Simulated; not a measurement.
**Pd(100) / 5 layers LiF / Rh(100) under bias**

How much leaks through the barrier in Pd(100) / 5 layers LiF / Rh(100)?

Method: plane-wave DFT, PBE+D3(BJ), PAW files; relaxation of a short slab with its lowest layers held; PAW set soft_1, in the first sound run; inputs show where later runs differ.

## 1. Set-up

The cell holds 18 atoms: 4 Pd, 5 F, 5 Li and 4 Rh. Its edges and angles: a = 2.751 Å, b = 2.751 Å, c = 40.422 Å, α = 90.0°, β = 90.0°, γ = 90.0°. It derives from LiF and Pd and Rh. Vacuum lies along c.

## 2. Relaxation of a short slab

The distances at the junction aren't known in advance. A short slab of four layers a side finds them cheaply; its lowest layers are held. D3(BJ) dispersion is added in case the barrier binds weakly; it also acts between the metal's atoms, where it tends to overbind.

File input.yaml:

```yaml
crystal:
  lattice:
    - [2.7505039575, 0.0, 0.0]
    - [0.0, 2.7505039575, 0.0]
    - [0.0, 0.0, 40.4218194607]
  atoms:
    - { symbol: Pd, position: [0.5, 0.5, 0.148434684] }
    - { symbol: Pd, position: [0.0, 0.0, 0.1965497869] }
    - { symbol: Pd, position: [0.5, 0.5, 0.2446648897] }
    - { symbol: Pd, position: [0.0, 0.0, 0.2927799925] }
    - { symbol: F, position: [0.0, 0.0, 0.3645234232] }
    - { symbol: Li, position: [0.5, 0.5, 0.3645234232] }
    - { symbol: F, position: [0.5, 0.5, 0.4160669837] }
    - { symbol: Li, position: [0.0, 0.0, 0.4160669837] }
    - { symbol: F, position: [0.0, 0.0, 0.4676105442] }
    - { symbol: Li, position: [0.5, 0.5, 0.4676105442] }
    - { symbol: F, position: [0.5, 0.5, 0.5191541047] }
    - { symbol: Li, position: [0.0, 0.0, 0.5191541047] }
    - { symbol: F, position: [0.0, 0.0, 0.5706976653] }
    - { symbol: Li, position: [0.5, 0.5, 0.5706976653] }
    - { symbol: Rh, position: [0.0, 0.0, 0.6424410959] }
    - { symbol: Rh, position: [0.5, 0.5, 0.6874100552] }
    - { symbol: Rh, position: [0.0, 0.0, 0.7323790146] }
    - { symbol: Rh, position: [0.5, 0.5, 0.7773479739] }
kpoints:
  mp_grid: { grid: [9, 9, 1] }
hamiltonian:
  xc: pbe
  dispersion: d3bj
  pseudopotentials: { kind: paw, paw: { folder: soft_1 } }
scf:
  occupations: { method: fermi_dirac, width: 0.1 }
relax:
  f_tol: 0.03
  max_steps: 80
  constraints: [{ sites: [0, 1] }]
output:
  write_potential: true
  write_density: true
  volumetric_format: npy
```

On the command line:

```sh
$ dft run input.yaml --threads 4 --pin off --max-ram 15360MiB --backend cpu --events-out ev --progress --plain --runs-dir out
```

Numbers of over 12 decimals in the logs are rounded to 6 here.

What it wrote:

```text
Engine: dft, aarch64-unknown-linux-gnu
Pseudopotentials: kind: paw
Pseudopotential: Pd, paw, valence charge 18, recommended cutoff 420 eV (normal), soft_1/Pd.paw
Pseudopotential: F, paw, valence charge 7, recommended cutoff 420 eV (normal), soft_1/F.paw
Pseudopotential: Li, paw, valence charge 3, recommended cutoff 420 eV (normal), soft_1/Li.paw
Pseudopotential: Rh, paw, valence charge 17, recommended cutoff 420 eV (normal), soft_1/Rh.paw
Functional definition: PBE
  parameter kappa = 0.804
  parameter beta = 0.066725
  exchange = pbe_x(kappa = kappa, mu = beta*pi^2/3)
  correlation = pbe_c(beta = beta)
Crystal: 18 atoms, lattice volume = 305.802 Å³
Basis set: ecut = 420 eV, 6099 PW (Γ), exchange–correlation on 40×40×576 points (8 copies of the dense FFT grid, shifted against one another)
Bands: 114, of which v1, the nominal top of the filled ones, is band 95 counted from 1 (94 counted from 0)
Symmetry: 8 space group operations
Space group: P4mm (ITA 99), of the structure as read, at distance tolerance 6.7e-5 Å
k-points: 15 of 81
Non-local potential: Pd, projectors of the file, l = 0: 2, l = 1: 2, l = 2: 2, l = 3: 1
Non-local potential: F, projectors of the file, l = 0: 2, l = 1: 2, l = 2: 1
Non-local potential: Li, projectors of the file, l = 0: 3, l = 1: 2, l = 2: 1
Non-local potential: Rh, projectors of the file, l = 0: 3, l = 1: 2, l = 2: 2, l = 3: 1
PAW form: soft (Blöchl's): semilocal exchange-correlation on the pseudo side does not see the compensation charge
PAW one-centre angular grid: Pd, 590 points (default); XC on 64 Gauss nodes
PAW one-centre angular grid: F, 110 points (default); XC on 64 Gauss nodes
PAW one-centre angular grid: Li, 110 points (default); XC on 96 Gauss nodes
PAW one-centre angular grid: Rh, 590 points (default); XC on 64 Gauss nodes
Initial density: superposition of atomic densities (neutral atoms: chi_scale 0, normalization atom)
Initial wavefunctions: pseudopotential atomic-orbital guess
Functional: x = pbe(κ = 0.804, μ = 0.219515), c = pbe(β = 0.066725)
SCF iter   1: F=—  HF=-58613.566277 eV  |F-HF|=—  |Δ(HF+E_count)|=         —  Δρ=2.19e-1  dr2=7.11e3  ethr=3.10e-3  ⟨swp⟩=8.9  Hψ=7411  notcnv=0  defer=7
preconditioner: auto → LDOS  [metal: Δε(μ)=0.025 eV  Ē_g=8.520 eV  σ=0.100 eV  W_gap=0.06  n_scr=84 (ndim 8)  ℏωp=21.9 eV  f_vac=0.298  D(μ)=11.56/eV (n_scr^D=100)  β→1.0]
SCF iter   2: F=—  HF=-58605.968038 eV  |F-HF|=—  |Δ(HF+E_count)|=    7.60e0  Δρ=1.61e-1  dr2=2.51e3  ethr=3.10e-3  ⟨swp⟩=3.7  Hψ=4558  notcnv=0  defer=31
SCF iter   3: F=—  HF=-58592.853011 eV  |F-HF|=—  |Δ(HF+E_count)|=    1.31e1  Δρ=7.29e-2  dr2=1.09e3  ethr=3.10e-3  ⟨swp⟩=4.1  Hψ=4696  notcnv=0  defer=35
SCF iter   4: F=—  HF=-58589.273459 eV  |F-HF|=—  |Δ(HF+E_count)|=    3.58e0  Δρ=8.79e-2  dr2=3.92e2  ethr=3.10e-3  ⟨swp⟩=4.0  Hψ=3254  notcnv=0  defer=61
SCF iter   5: F=—  HF=-58587.396391 eV  |F-HF|=—  |Δ(HF+E_count)|=    1.88e0  Δρ=4.45e-2  dr2=3.60e2  ethr=3.10e-3  ⟨swp⟩=2.4  Hψ=3019  notcnv=0  defer=80
SCF iter   6: F=—  HF=-58586.757896 eV  |F-HF|=—  |Δ(HF+E_count)|=   6.38e-1  Δρ=3.04e-2  dr2=1.10e2  ethr=3.10e-3  ⟨swp⟩=2.0  Hψ=2263  notcnv=0  defer=92
SCF iter   7: F=—  HF=-58586.431115 eV  |F-HF|=—  |Δ(HF+E_count)|=   3.27e-1  Δρ=9.47e-3  dr2=1.73e0  ethr=3.10e-3  ⟨swp⟩=1.8  Hψ=2034  notcnv=0  defer=85
SCF iter   8: F=—  HF=-58586.359204 eV  |F-HF|=—  |Δ(HF+E_count)|=   7.19e-2  Δρ=9.33e-3  dr2=6.95e0  ethr=9.09e-4  ⟨swp⟩=2.3  Hψ=1850  notcnv=0  defer=80  recentre
SCF iter   9: F=—  HF=-58586.328615 eV  |F-HF|=—  |Δ(HF+E_count)|=   3.06e-2  Δρ=4.03e-3  dr2=4.11e-1  ethr=9.09e-4  ⟨swp⟩=2.0  Hψ=2019  notcnv=0  defer=72
SCF iter  10: F=—  HF=-58586.273200 eV  |F-HF|=—  |Δ(HF+E_count)|=   5.54e-2  Δρ=1.76e-3  dr2=1.19e-1  ethr=2.16e-4  ⟨swp⟩=2.3  Hψ=2302  notcnv=0  defer=74
SCF iter  11: F=—  HF=-58586.258102 eV  |F-HF|=—  |Δ(HF+E_count)|=   1.51e-2  Δρ=2.90e-3  dr2=1.11e0  ethr=6.25e-5  ⟨swp⟩=1.8  Hψ=2232  notcnv=0  defer=80  recentre
SCF iter  12: F=—  HF=-58586.241235 eV  |F-HF|=—  |Δ(HF+E_count)|=   1.69e-2  Δρ=1.07e-3  dr2=9.37e-2  ethr=6.25e-5  ⟨swp⟩=2.1  Hψ=2092  notcnv=0  defer=80
SCF iter  13: F=—  HF=-58586.234698 eV  |F-HF|=—  |Δ(HF+E_count)|=   6.54e-3  Δρ=6.02e-4  dr2=2.93e-2  ethr=4.93e-5  ⟨swp⟩=1.7  Hψ=2192  notcnv=0  defer=80
SCF iter  14: F=—  HF=-58586.234581 eV  |F-HF|=—  |Δ(HF+E_count)|=   1.17e-4  Δρ=1.38e-4  dr2=2.51e-3  ethr=1.54e-5  ⟨swp⟩=1.5  Hψ=1748  notcnv=0  defer=80
SCF iter  15: F=—  HF=-58586.233770 eV  |F-HF|=—  |Δ(HF+E_count)|=   8.11e-4  Δρ=4.98e-5  dr2=5.32e-5  ethr=1.32e-6  ⟨swp⟩=1.7  Hψ=1821  notcnv=0  defer=80
SCF iter  16: F=-58586.233768 eV  HF=-58586.233771 eV  |F-HF|=3.16e-6  |Δ(HF+E_count)|=   1.06e-6  Δρ=2.75e-5  dr2=3.92e-6  ethr=1.18e-8  ⟨swp⟩=12.0  Hψ=15427  notcnv=0
SCF 1 converged in 16 iterations: F = -58586.233768 eV  dr2 = 3.92e-6
  Residual-converged pass: ⟨swp⟩=1.1  Hψ=1771  notcnv=0  max |occ|·‖R‖ = 7.0e-9 eV (tolerance 1.0e-8 eV)  dr2=3.92e-6  dr2_onsite=1.21e-7  max |Δocc| = 3.3e-11
  greatest PAW one-centre occupation: 1.000 electrons in one spin orbital (limit 2), on the Rh atom at site 15 (counted from 0), in its partial waves of l = 0
relax step   1: F+E_penalty+E_count = -58586.23376809 eV  Δ(F+E_penalty+E_count) = +0.000e0 eV  max|allowed force component| = 5.807e-1 eV/Å  Δτ_max = 0.0000 Å  (16 SCF iters, dr2 threshold 2.25e-5 eV, accepted)
Initial density: handed on by an earlier stage of this run
Initial wavefunctions: those handed on with the density
SCF iter   1: F=—  HF=-58586.396239 eV  |F-HF|=—  |Δ(HF+E_count)|=         —  Δρ=1.68e-2  dr2=1.03e1  ethr=3.10e-3  ⟨swp⟩=5.2  Hψ=4825  notcnv=0  defer=33
preconditioner: auto → LDOS  [metal: Δε(μ)=0.008 eV  Ē_g=9.605 eV  σ=0.100 eV  W_gap=0.02  n_scr=84 (ndim 8)  ℏωp=22.9 eV  f_vac=0.302  D(μ)=16.64/eV (n_scr^D=148)  β→1.0]
SCF iter   2: F=—  HF=-58586.318015 eV  |F-HF|=—  |Δ(HF+E_count)|=   7.82e-2  Δρ=6.23e-3  dr2=4.65e-1  ethr=3.10e-3  ⟨swp⟩=2.0  Hψ=2100  notcnv=0  defer=55
SCF iter   3: F=—  HF=-58586.300070 eV  |F-HF|=—  |Δ(HF+E_count)|=   1.79e-2  Δρ=5.11e-3  dr2=1.18e-1  ethr=2.45e-4  ⟨swp⟩=2.1  Hψ=2879  notcnv=0  defer=68
SCF iter   4: F=—  HF=-58586.281535 eV  |F-HF|=—  |Δ(HF+E_count)|=   1.85e-2  Δρ=1.32e-3  dr2=1.68e-2  ethr=6.23e-5  ⟨swp⟩=2.0  Hψ=2702  notcnv=0  defer=67
SCF iter   5: F=—  HF=-58586.279649 eV  |F-HF|=—  |Δ(HF+E_count)|=   1.89e-3  Δρ=6.66e-4  dr2=4.01e-3  ethr=8.82e-6  ⟨swp⟩=2.0  Hψ=2346  notcnv=0  defer=66
SCF iter   6: F=—  HF=-58586.279480 eV  |F-HF|=—  |Δ(HF+E_count)|=   1.68e-4  Δρ=2.94e-4  dr2=6.59e-4  ethr=2.11e-6  ⟨swp⟩=2.0  Hψ=2364  notcnv=0  defer=66
[...]
SCF iter   6: F=—  HF=-58586.300516 eV  |F-HF|=—  |Δ(HF+E_count)|=   2.83e-4  Δρ=3.54e-4  dr2=8.79e-4  ethr=2.85e-6  ⟨swp⟩=1.9  Hψ=2387  notcnv=0  defer=70
SCF iter   7: F=—  HF=-58586.299668 eV  |F-HF|=—  |Δ(HF+E_count)|=   8.48e-4  Δρ=9.75e-5  dr2=5.79e-5  ethr=4.62e-7  ⟨swp⟩=1.8  Hψ=2120  notcnv=0  defer=63
SCF iter   8: F=—  HF=-58586.299671 eV  |F-HF|=—  |Δ(HF+E_count)|=   3.52e-6  Δρ=3.78e-5  dr2=7.52e-6  ethr=3.05e-8  ⟨swp⟩=2.0  Hψ=2303  notcnv=0  defer=63
SCF iter   9: F=-58586.299671 eV  HF=-58586.299672 eV  |F-HF|=8.49e-7  |Δ(HF+E_count)|=   7.77e-7  Δρ=1.17e-5  dr2=1.42e-6  ethr=8.50e-10  ⟨swp⟩=11.1  Hψ=13625  notcnv=0
SCF 3 converged in 9 iterations: F = -58586.299671 eV  dr2 = 1.42e-6
  Residual-converged pass: ⟨swp⟩=1.0  Hψ=1770  notcnv=0  max |occ|·‖R‖ = 7.0e-9 eV (tolerance 1.0e-8 eV)  dr2=1.42e-6  dr2_onsite=1.84e-8  max |Δocc| = 2.7e-11
relax step   3: F+E_penalty+E_count = -58586.29967125 eV  Δ(F+E_penalty+E_count) = -2.023e-2 eV  max|allowed force component| = 8.976e-2 eV/Å  Δτ_max = 0.1921 Å  (9 SCF iters, dr2 threshold 1.61e-6 eV, accepted)
[...]
relax step   4: F+E_penalty+E_count = -58586.31429474 eV  Δ(F+E_penalty+E_count) = -1.462e-2 eV  max|allowed force component| = 7.250e-2 eV/Å  Δτ_max = 0.1955 Å  (12 SCF iters, accepted)
[...]
relax step   5: F+E_penalty+E_count = -58586.32464374 eV  Δ(F+E_penalty+E_count) = -1.035e-2 eV  max|allowed force component| = 6.612e-2 eV/Å  Δτ_max = 0.1942 Å  (10 SCF iters, dr2 threshold 1.64e-6 eV, accepted)
[...]
relax step   6: F+E_penalty+E_count = -58586.32731408 eV  Δ(F+E_penalty+E_count) = -2.670e-3 eV  max|allowed force component| = 3.390e-2 eV/Å  Δτ_max = 0.0973 Å  (9 SCF iters, dr2 threshold 2.85e-6 eV, accepted)
SCF iter   1: F=—  HF=-58586.329006 eV  |F-HF|=—  |Δ(HF+E_count)|=         —  Δρ=1.26e-3  dr2=4.34e-2  ethr=8.08e-5  ⟨swp⟩=3.3  Hψ=3003  notcnv=0  defer=72
preconditioner: auto → LDOS  [metal: Δε(μ)=0.009 eV  Ē_g=9.781 eV  σ=0.100 eV  W_gap=0.02  n_scr=84 (ndim 8)  ℏωp=22.9 eV  f_vac=0.315  D(μ)=17.23/eV (n_scr^D=156)  β→1.0]
SCF iter   2: F=—  HF=-58586.328544 eV  |F-HF|=—  |Δ(HF+E_count)|=   4.62e-4  Δρ=3.99e-4  dr2=3.22e-3  ethr=2.28e-5  ⟨swp⟩=1.3  Hψ=1985  notcnv=0  defer=72
SCF iter   3: F=—  HF=-58586.328480 eV  |F-HF|=—  |Δ(HF+E_count)|=   6.41e-5  Δρ=3.45e-4  dr2=4.08e-4  ethr=1.69e-6  ⟨swp⟩=2.0  Hψ=2419  notcnv=0  defer=72
SCF iter   4: F=—  HF=-58586.328395 eV  |F-HF|=—  |Δ(HF+E_count)|=   8.46e-5  Δρ=9.81e-5  dr2=4.85e-5  ethr=2.15e-7  ⟨swp⟩=2.7  Hψ=2780  notcnv=0  defer=72
SCF iter   5: F=—  HF=-58586.327652 eV  |F-HF|=—  |Δ(HF+E_count)|=   7.44e-4  Δρ=4.75e-5  dr2=1.48e-5  ethr=2.55e-8  ⟨swp⟩=3.0  Hψ=2742  notcnv=0  defer=72
SCF iter   6: F=—  HF=-58586.327651 eV  |F-HF|=—  |Δ(HF+E_count)|=   2.97e-7  Δρ=2.49e-5  dr2=3.88e-6  ethr=7.80e-9  ⟨swp⟩=2.0  Hψ=2120  notcnv=0  defer=72
SCF iter   7: F=—  HF=-58586.327651 eV  |F-HF|=—  |Δ(HF+E_count)|=   6.71e-8  Δρ=9.23e-6  dr2=4.24e-7  ethr=2.04e-9  ⟨swp⟩=2.0  Hψ=2195  notcnv=0  defer=72
SCF iter   8: F=-58586.327652 eV  HF=-58586.327652 eV  |F-HF|=6.85e-8  |Δ(HF+E_count)|=   1.64e-7  Δρ=2.82e-6  dr2=4.55e-8  ethr=5.26e-11  ⟨swp⟩=10.0  Hψ=11903  notcnv=0
SCF 7 converged in 8 iterations: F = -58586.327652 eV  dr2 = 4.55e-8
relax step   7: F+E_penalty+E_count = -58586.32765172 eV  Δ(F+E_penalty+E_count) = -3.376e-4 eV  max|allowed force component| = 1.126e-2 eV/Å  Δτ_max = 0.0124 Å  (8 SCF iters, accepted)
NSCF: frozen V_eff on 15 k-points
the band table was solved once a step of the walk had ended and its energy, with any forces and stress, was formed, with the checks that follow a solve (8984 applications of the Hamiltonian). They found nothing against the state; the energy, forces and stress were not computed again (output.eigenvalues in the input reference)
WARN: The output density's exchange-correlation potential varies sharply where the density is thin. Do not read a vacuum level from v_tot or v_xc, or from such a field of the output density. On a cell that repeats whose density bears no net charge and no dipole along the vacuum's axis use v_es (v_loc + v_h of the components); under efield.dipole_correction with no amplitude use v_es + v_field, which holds any externa [...]
SCF converged after 8 iterations
Free energy (F): -58586.327652 eV
Harris-Foulkes:  -58586.327652 eV  (|F-HF|=6.85e-8)
Internal energy: -58585.788188 eV  (E = F + TS)
E sigma→0 (E₀):  -58586.057920 eV
Entropy (-TS):   -0.539464 eV (-29.970 meV/atom)
Fermi energy:    7.334502 eV
--- Per-component energies (eV) ---
  E_band       = -3243.467522
  E_kinetic    = 5021.775952
  E_local      = -257458.202684  (includes V_loc(G=0)·N_el)
  E_nonlocal   = 3020.458359
  E_hartree    = 125878.845051
  E_xc         = -1791.740411
  E_vxc        = -2265.622097  (∫ρ·V_xc dr)
  E_paw        = -30806.026517  (= ΣΔE_a)
  E_vpaw       = -3319.584133  (= ΣTr[D̂ρ^β])
  E_aug_tail   = 0.006454  (compensation charges beyond the density's cutoff)
  E_ewald      = 97555.051550
  E_disp       = -5.955941  (pairwise vdW)
  E_smearing   = -0.539464  (= −TS)
  E_closure    = -0.000000  (closes the sum)
  Σ components = -58586.327652   (vs F -58586.327652, Δ=0.00e0)
--- Forces (eV/Å), atoms counted from 1 ---
  atom   1  Pd     0.00000000     0.00000000    -0.00529849
  atom   2  Pd    -0.00000000     0.00000000     0.00176882
  atom   3  Pd     0.00000000     0.00000000     0.00043739
  atom   4  Pd     0.00000000     0.00000000    -0.00052572
  atom   5  F     -0.00000000     0.00000000     0.00650779
  atom   6  Li    -0.00000000     0.00000000    -0.00655384
  atom   7  F      0.00000000     0.00000000     0.00600107
  atom   8  Li     0.00000000     0.00000000    -0.00674985
  atom   9  F      0.00000000     0.00000000     0.00535017
  atom  10  Li     0.00000000     0.00000000    -0.00713020
  atom  11  F      0.00000000     0.00000000     0.00721604
  atom  12  Li     0.00000000     0.00000000    -0.00276356
  atom  13  F     -0.00000000     0.00000000     0.01126396
  atom  14  Li     0.00000000     0.00000000    -0.01019609
  atom  15  Rh     0.00000000     0.00000000     0.00070293
  atom  16  Rh     0.00000000     0.00000000    -0.00197465
  atom  17  Rh     0.00000000     0.00000000    -0.00070512
  atom  18  Rh    -0.00000000     0.00000000     0.00265919
  max |Σ_I F_I| component: 9.83e-6 eV/Å
--- Band table (eV; the first three rows and the last of 15) ---
  k-point 0: bands = [... 91 lower, 6.8303, 6.8442, 7.0779, 7.0779, 7.1583, 7.3192, 7.4271, 7.4271, ... 15 higher]
  k-point 1: bands = [... 91 lower, 6.6528, 6.9481, 6.9727, 6.9764, 7.2189, 7.3259, 7.3565, 7.4254, ... 15 higher]
  k-point 2: bands = [... 91 lower, 6.6668, 6.6907, 6.8199, 6.8357, 7.1069, 7.2634, 7.2752, 7.4117, ... 15 higher]
  k-point 14: bands = [... 91 lower, 7.7139, 7.7307, 7.8054, 7.8783, 8.2704, 8.4265, 10.8541, 10.9920, ... 15 higher]
--- Relaxed structure (7 steps of the walk, 7 accepted, 0 SCFs on fresh bases) ---
  F+E_penalty+E_count = -58586.32765172 eV   max|allowed force component| = 1.126e-2 eV/Å
  atoms:
    - { symbol: Pd, position: [0.5, 0.5, 0.148434684] }
    - { symbol: Pd, position: [0.0, 0.0, 0.196550] }
    - { symbol: Pd, position: [0.5, 0.5, 0.244711] }
    - { symbol: Pd, position: [0, 0.0, 0.292952] }
    - { symbol: F, position: [0, 0.0, 0.358438] }
    - { symbol: Li, position: [0.5, 0.5, 0.357159] }
    - { symbol: F, position: [0.5, 0.5, 0.408873] }
    - { symbol: Li, position: [0, 0.0, 0.408217] }
    - { symbol: F, position: [0, 0.0, 0.459394] }
    - { symbol: Li, position: [0.5, 0.5, 0.458647] }
    - { symbol: F, position: [0.5, 0.5, 0.509948] }
    - { symbol: Li, position: [0, 0.0, 0.509013] }
    - { symbol: F, position: [0, 0.0, 0.560290] }
    - { symbol: Li, position: [0.5, 0.5, 0.560335] }
    - { symbol: Rh, position: [0, 0.0, 0.623182] }
    - { symbol: Rh, position: [0.5, 0.5, 0.667841] }
    - { symbol: Rh, position: [0, 0.0, 0.714416] }
    - { symbol: Rh, position: [0.5, 0.5, 0.758732] }
```

Elapsed: 2.3 min, on 4 threads of Arm Neoverse V1, shared host; peak memory 1.2 GiB.

This run has no spin polarisation, although Rh can carry a moment.

Relaxation path:

| step | energy less that of the first step (eV) | largest force component (eV/Å) |
| --- | --- | --- |
| 1 | 0.0000 | 0.5807 |
| 2 | -0.0457 | 0.1607 |
| 3 | -0.0659 | 0.0898 |
| 4 | -0.0805 | 0.0725 |
| 5 | -0.0909 | 0.0661 |
| 6 | -0.0935 | 0.0339 |
| 7 | -0.0939 | 0.0113 |

The run keeps the 8 symmetry operations that it works with, so distortions that break them were not tested.

The atoms that moved most (Å):

| atom | dx | dy | dz | length |
| --- | --- | --- | --- | --- |
| Rh16 | 0.000 | 0.000 | -0.791 | 0.791 |
| Rh15 | 0.000 | 0.000 | -0.778 | 0.778 |
| Rh18 | 0.000 | 0.000 | -0.753 | 0.753 |
| Rh17 | 0.000 | 0.000 | -0.726 | 0.726 |
| F13 | 0.000 | 0.000 | -0.421 | 0.421 |
| Li14 | 0.000 | 0.000 | -0.419 | 0.419 |
| Li12 | 0.000 | 0.000 | -0.410 | 0.410 |
| F11 | 0.000 | 0.000 | -0.372 | 0.372 |

This step gave:

* free energy: -58586.3277 eV
* energy at zero smearing: -58586.0579 eV
* Fermi energy: 7.335 eV

The largest force component on a free atom ends at 0.011 eV/Å, under the tolerance of 0.03, after 7 steps.

(Part 1 of 2 ends here.)

[Logs are printed without paths, hosts, clocks, repeated set-up lines and the standing remarks that a program may print on its own settings, such as how far it seeks lower states.]

[Hosts, paths, dates, database ids (printed as entryN), source tags and the programs' standing remarks are cut or masked in the printed files.]
